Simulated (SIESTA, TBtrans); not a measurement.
# SZP against a PBE, DZP reference: layers and gaps between bulk metals

How far does the conductance move between the reference level (PBE, DZP, the Hamiltonian of a periodic cell) and SZP, and what does the change save or cost?

How it was computed: SIESTA 5.4.2 with TranSIESTA and TBtrans: numerical atomic orbitals, PseudoDojo norm-conserving files converted to PSML, energy shift 0.01 Ry unless named, half-infinite leads by self-energies, 300 K. The conductance is the thermal mean of T(E) in units of G0 = 2e²/h for one cell. Reference: PBE, DZP, the Hamiltonian of a periodic cell. Compared level: one orbital a valence shell with polarisation, also from a periodic cell. Both levels of a row ran on one geometry, relaxed or as built as listed.

Results:

| row | junction | relaxed | channels of the lead, reference | G (G0), reference | G (G0), SZP | ratio | r.m.s. difference of T(E), ±0.6 eV | core-min, reference | core-min, SZP |
| --- | --- | --- | --- | --- | --- | --- | --- | --- | --- |
| 1 | 5 atomic layers of Ge(001), Ge-terminated, between Pt(100) leads | yes | 4.12 | 0.556 | 0.544 | 0.978 | 0.016 | 120 | 48 |
| 2 | 9 atomic layers of Ge(001), Ge-terminated, between Fe(100) leads | partly | 2.89 | 0.207 | 0.175 | 0.845 | 0.025 | 330 | 150 |
| 3 | 1 layer of MgO(001) between ordered FeCo, Co at both faces (100) leads | partly | 0.97 | 0.140 | 0.147 | 1.05 | 0.015 | 69 | 26 |
| 4 | 7 atomic layers of Si(001) between NiSi2(001) leads | yes | 0.98 | 0.134 | 0.119 | 0.888 | 0.030 | 79 | 31 |
| 5 | 19 atomic layers of Ge(001) between CoSi2(001) leads | yes | 1.30 | 0.0750 | 0.0688 | 0.917 | 0.0093 | 140 | 68 |
| 6 | 11 atomic layers of Si(001) between CoSi2(001) leads | yes | 1.30 | 0.0164 | 0.0126 | 0.771 | 0.0074 | 44 | 19 |
| 7 | 7 atomic layers of CdS(001), S-terminated, between Ag(100) leads | yes | 1.84 | 0.00856 | 0.00612 | 0.714 | 0.0039 | 40 | 14 |
| 8 | 13 atomic layers of ZnS(001), S-terminated, between Pt(100) leads | yes | 4.12 | 0.00110 | 2.18e−5 | 0.0199 | 0.0035 | 94 | 36 |
| 9 | 4 layers of MgO(001) between Pt(100) leads | yes | 2.13 | 8.17e−4 | 0.00113 | 1.38 | 4.8e−4 | 20 | 9.7 |
| 10 | 21 atomic layers of ZnS(001), S-terminated, between Pt(100) leads | yes | 4.06 | 7.72e−5 | 6.52e−9 | 8.44e−5 | 0.0044 | 180 | 75 |

**Answer.** 3 of the 10 junctions come within 10 % of PBE with DZP, and 8 within a factor of 2. The geometric mean of the ratios, exp of the mean of their logarithms, is exp(−1.392) = 0.249, so SZP leans low here: 8 of 10 ratios lie on that side of 1; without the row that departs most the mean is 0.604. The largest departure in the logarithm is row 10 (21 atomic layers of ZnS(001), S-terminated, between Pt(100) leads), a ratio of 8.44e−5. For the 7 junctions whose T(E_F) is under a tenth of their lead's channels the median departure is a factor of 1.38, for the other 3 a factor of 1.05. The cost is 0.36 to 0.50 times that of the reference, 0.41 at the median.

What the numbers leave out: DZP is a reference here, not the truth: the basis is incomplete, most of all across vacuum, semilocal functionals misplace levels, and spin-orbit coupling is left out. Rows 2 and 3 are spin-polarised from a ferromagnetic start (T and channels are means of the spins), the others not. Films keep the lead's in-plane lattice, and transverse meshes can differ between rows. Times come from shared hosts. Of the 1065 sessions of this class, the number left out whole is 284, for an early edition of the runs, faulty files, no convergence, a gapped lead or one at a band edge, G over 15 % from T(E_F), a Fermi level near vacuum, forces over 9 eV/Å or a relaxation far from its end, over 0.1 electron out of balance, couplings past the next layer or a poor join to the electrodes, a rerun that disagreed, or no guest. 242 sessions, partly the same, have records that are kept apart from joined tables.

Measured cost of this study's runs, whether or not they are used above, on shared hosts:

| program | run | level | formula | atoms | k-mesh | basis | transverse mesh | hardware | runs | wall time |
| --- | --- | --- | --- | --- | --- | --- | --- | --- | --- | --- |
| SIESTA | relaxation | PBE | Ge5Pt26 | 31 | 4×4×1 | DZP | – | 4 MPI ranks of Arm Neoverse N1 | 1 | 18 min |
| SIESTA | SCF | PBE | Pt; Ge5Pt26 | 8 to 31 | 8×8×2 | DZP; SZP | 14×14 | 4 MPI ranks of Arm Neoverse N1 | 4 | 22 s to 17 min each |
| TBtrans | transmission | PBE | Ge5Pt26 | 31 | 8×8×2 | DZP; SZP | 14×14 | 4 MPI ranks of Arm Neoverse N1 | 2 | 4.5 to 13 min each |
| SIESTA | SCF | PBE, spin-polarised | various | 6 to 43 | 6×6×2 to 10×10×2 | DZP; SZP | 12×12 to 18×18 | 4 MPI ranks of Arm Neoverse V1 | 8 | 35 s to 44 min each |
| TBtrans | transmission | PBE, spin-polarised | Fe34Ge9; MgFe8Co9O | 19 to 43 | 6×6×2 to 10×10×2 | DZP; SZP | 12×12 to 18×18 | 4 MPI ranks of Arm Neoverse V1 | 4 | 3.3 to 36 min each |
| SIESTA | relaxation | PBE | various | 33 to 49 | 3×3×1 to 4×4×1 | DZP | – | 4 MPI ranks of Arm Neoverse V2 | 4 | 6 to 11 min each |
| SIESTA | SCF | PBE | various | 8 to 49 | 6×6×2 to 8×8×2 | DZP; SZP | 8×8 to 14×14 | 4 MPI ranks of Arm Neoverse V2 | 16 | 9.4 s to 16 min each |
| TBtrans | transmission | PBE | various | 33 to 49 | 6×6×2 to 8×8×2 | DZP; SZP | 8×8 to 14×14 | 4 MPI ranks of Arm Neoverse V2 | 8 | 63 s to 8.5 min each |
| SIESTA | relaxation | PBE | Co12Si26Ge19; MgPt3O | 20 to 57 | 3×3×1 to 6×6×2 | DZP | – | 4 MPI ranks of Arm Neoverse V1 | 2 | 5.4 to 36 min each |
| SIESTA | SCF | PBE | various | 4 to 57 | 6×6×2 to 10×10×2 | DZP; SZP | 8×8 to 18×18 | 4 MPI ranks of Arm Neoverse V1 | 8 | 7.5 s to 30 min each |
| TBtrans | transmission | PBE | Co12Si26Ge19; MgPt3O | 20 to 57 | 6×6×2 to 10×10×2 | DZP; SZP | 8×8 to 18×18 | 4 MPI ranks of Arm Neoverse V1 | 4 | 26 s to 3.9 min each |
| SIESTA | relaxation | PBE | Zn10Pt26S11 | 47 | 3×3×1 | DZP | – | 4 MPI ranks of Intel Xeon Platinum 8259CL at 2.50GHz (Skylake/Cascade Lake) | 1 | 22 min |
| SIESTA | SCF | PBE | Pt; Zn10Pt26S11 | 8 to 47 | 6×6×2 | DZP; SZP | 8×8 | 4 MPI ranks of Intel Xeon Platinum 8259CL at 2.50GHz (Skylake/Cascade Lake) | 4 | 24 s to 39 min each |
| TBtrans | transmission | PBE | Zn10Pt26S11 | 47 | 6×6×2 | DZP; SZP | 8×8 | 4 MPI ranks of Intel Xeon Platinum 8259CL at 2.50GHz (Skylake/Cascade Lake) | 2 | 93 s to 4.5 min each |

Each time is that of one step. Some steps read the files of earlier runs, which need not all be listed here.
